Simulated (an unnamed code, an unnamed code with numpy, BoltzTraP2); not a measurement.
# CsCuBr2 (invented, CuAu-ordered zincblende type): deformation potentials from strained cells, part 2 of 2

Aim: how do the band edges of CsCuBr2 (invented, CuAu-ordered zincblende type) move and split under small strains? The cell was relaxed beforehand at this level; its volume lies 12.4 % under that of the starting entry.

unnamed code; DFT PBE, scalar-relativistic, plane waves, PAW.

So far. Step 5 (Strained cell: uniform, -0.5 %): The pressure is 0.29 GPa.

## (9) Strained cell: along z, -0.5 %

The opposite sign, so that central differences cancel the even orders.

The cell differs from the one that the last finished run ended in (c 7.273 → 7.200 Å).

Contents of input.yaml:

```yaml
crystal:
  lattice:
    - [4.644885591, 0.0, 0.0]
    - [0.0, 4.644885591, 0.0]
    - [0.0, 0.0, 7.2004355909]
  atoms:
    - { symbol: Cs, position: [0.0, 0.0, 0.0] }
    - { symbol: Cu, position: [0.5, 0.5, 0.5] }
    - { symbol: Br, position: [0.0, 0.5, 0.3530669792] }
    - { symbol: Br, position: [0.5, 0.0, 0.6469330208] }
kpoints:
  mp_grid: { grid: [6, 6, 4] }
hamiltonian:
  xc: pbe
scf:
  occupations: { method: gaussian, width: 0.01 }
  n_extra_bands: 7
output:
  forces: true
  stress: true
  eigenvalues: true
  eigenstates:
    kpoints:
      - [0.0, 0.0, 0.0]
      - [-0.168059322, -0.168059322, 0.0]
      - [-0.168059322, 0.168059322, 0.0]
  write_potential: true
  volumetric_format: npy
relax:
  adjacent_minimum: "off"
  f_tol: 0.002
  max_steps: 30
```

On the command line:

```
> dft run input.yaml --threads 2 --pin off --max-ram 5120MiB --backend cpu --events-out ev --progress --plain --runs-dir out
```

Numbers of over 12 decimals in the logs are rounded to 6 here.

What it wrote:

```text
[...]
Crystal: 4 atoms, lattice volume = 155.349 Å³
Basis set: ecut = 420 eV, 3025 PW (Γ), exchange–correlation on 64×64×100 points (8 copies of the dense FFT grid, shifted against one another)
Bands: 28, of which v1, the nominal top of the filled ones, is band 21 counted from 1 (20 counted from 0)
Symmetry: 8 space group operations
[...]
--- Relaxed structure (3 steps of the walk, 3 accepted, 0 SCFs on fresh bases) ---
  F+E_penalty+E_count = -17865.86447296 eV   max|allowed force component| = 2.657e-6 eV/Å
  atoms:
    - { symbol: Cs, position: [0, 0.0, 0.0] }
    - { symbol: Cu, position: [0.500000, 0.500000, 0.500000] }
    - { symbol: Br, position: [0, 0.500000, 0.353459] }
    - { symbol: Br, position: [0.500000, 0.0, 0.646541] }
[key lines of the parts left out:]
SCF converged after 5 iterations
Free energy (F): -17865.864473 eV
Fermi energy:    4.320215 eV
P = ⅓ Tr σ = 0.1107 GPa (1.107 kbar)
```

Run time: 18 s. Hardware: 2 threads of Arm Neoverse V2, shared host; peak memory 0.44 GiB.

From the run's Fermi level; bands 1 to 21 are filled. Levels at the listed points:

```
     k1       k2  k3  band 19 (eV)  band 20 (eV)  band 21 (eV)  band 22 (eV)  band 23 (eV)  band 24 (eV)
      0        0   0       -0.7544       -0.7544       -0.6872        0.5145         2.334         3.118
-0.1681  -0.1681   0        -1.107       -0.9846       -0.5146         1.485         2.912         3.366
-0.1681   0.1681   0        -1.107       -0.9846       -0.5146         1.485         2.912         3.366
```

## (10) Deformation potentials

Levels of different cells share no zero. Differences between bands need none; single edges are taken against the potential at the nuclei and a deep semicore band.

This step: DFT PBE, scalar-relativistic, plane waves, PAW (unnamed code with numpy post-processing).

This step gave:

```
modulus for uniform scaling (Voigt)     : 18.3 GPa
conduction volume potential             : -2.773 eV, from the deepest semicore band
valence volume potential                : -1.651 eV, from the deepest semicore band
longitudinal constants                  : 23.9, 23.9, 25.2 GPa, along x, y and z of the run's Cartesian frame, ions relaxed
effective acoustic potentials           : 3, 1.96 eV, electrons and holes, as the scattering model takes them: the volume part, with a shear part where a uniaxial potential or b and d were obtained; below cubic symmetry the r.m.s. over the strain directions that were run, each counted once
bulk modulus                            : 17 GPa
volume deformation potential of the gap : -1.122 eV, dE_gap/dlnV
pressure coefficient of the gap         : 71 meV/GPa
```

Central differences at +-0.005; hydro per unit volume strain; mean over a degenerate set; potential at the nuclei: smooth potential under a Gaussian of 0.2 Å, mean over atoms; neither reference gives absolute potentials. Deformation, by row:

```
strain        band     point  kx (Å⁻¹)  ky (Å⁻¹)  kz (Å⁻¹)  dE/d(strain), from the electrostatic potential at the nuclei (eV)  the same from the deepest semicore band (eV)  lowest branch less the mean (eV)  highest branch less the mean (eV)
 hydro  conduction         Γ         0         0         0                                                             -1.968                                        -2.773                                 -                                  -
 hydro     valence  Γ-M 0.34    -0.227    -0.227         0                                                             -0.845                                        -1.651                                 -                                  -
    xx  conduction         Γ         0         0         0                                                             -2.313                                        -2.388                                 -                                  -
    xx     valence  Γ-M 0.34    -0.227    -0.227         0                                                             -1.081                                        -1.156                                 -                                  -
    zz  conduction         Γ         0         0         0                                                              -1.24                                        -3.511                                 -                                  -
    zz     valence  Γ-M 0.34    -0.227    -0.227         0                                                             -0.249                                        -2.519                                 -                                  -
```

One per cent more volume, by uniform scaling, moves the gap of 1.02 eV by -11 meV.

## (11) What came out

```json
{
  "modulus for uniform scaling (Voigt)": "18.3 GPa",
  "conduction volume potential": "-2.773 eV, from the deepest semicore band",
  "valence volume potential": "-1.651 eV, from the deepest semicore band",
  "longitudinal constants": "23.9, 23.9, 25.2 GPa, along x, y and z of the run's Cartesian frame, ions relaxed",
  "effective acoustic potentials": "3, 1.96 eV, electrons and holes, as the scattering model takes them: the volume part, with a shear part where a uniaxial potential or b and d were obtained; below cubic symmetry the r.m.s. over the strain directions that were run, each counted once",
  "bulk modulus": "17 GPa",
  "volume deformation potential of the gap": "-1.122 eV, dE_gap/dlnV",
  "pressure coefficient of the gap": "71 meV/GPa"
}
```

The gap changes by -1.12 eV per unit of uniform volume strain, and by 71 meV per GPa of hydrostatic pressure. Uniform shrinking of the cell opens the gap. Differences between bands need no reference. Shifts of a single edge depend on the reference, and neither one used here is absolute. Spin–orbit coupling is left out, which can shift and split bands of the heavier elements. The structure was built on a prototype and is not known to exist; its stability against other structures was not tested. Below cubic symmetry pressure strains the axes unequally, so the pressure coefficient is built from the potentials along the axes and differs from −a/B.

[Launcher and loader lines and one remark on files are left out of these logs.]

[Logs are printed without paths, hosts, clocks, repeated set-up lines and the standing remarks that a program may print on its own settings, such as how far it seeks lower states.]

[Hosts, paths, dates, database ids (printed as entryN), source tags and the programs' standing remarks are cut or masked in the printed files.]
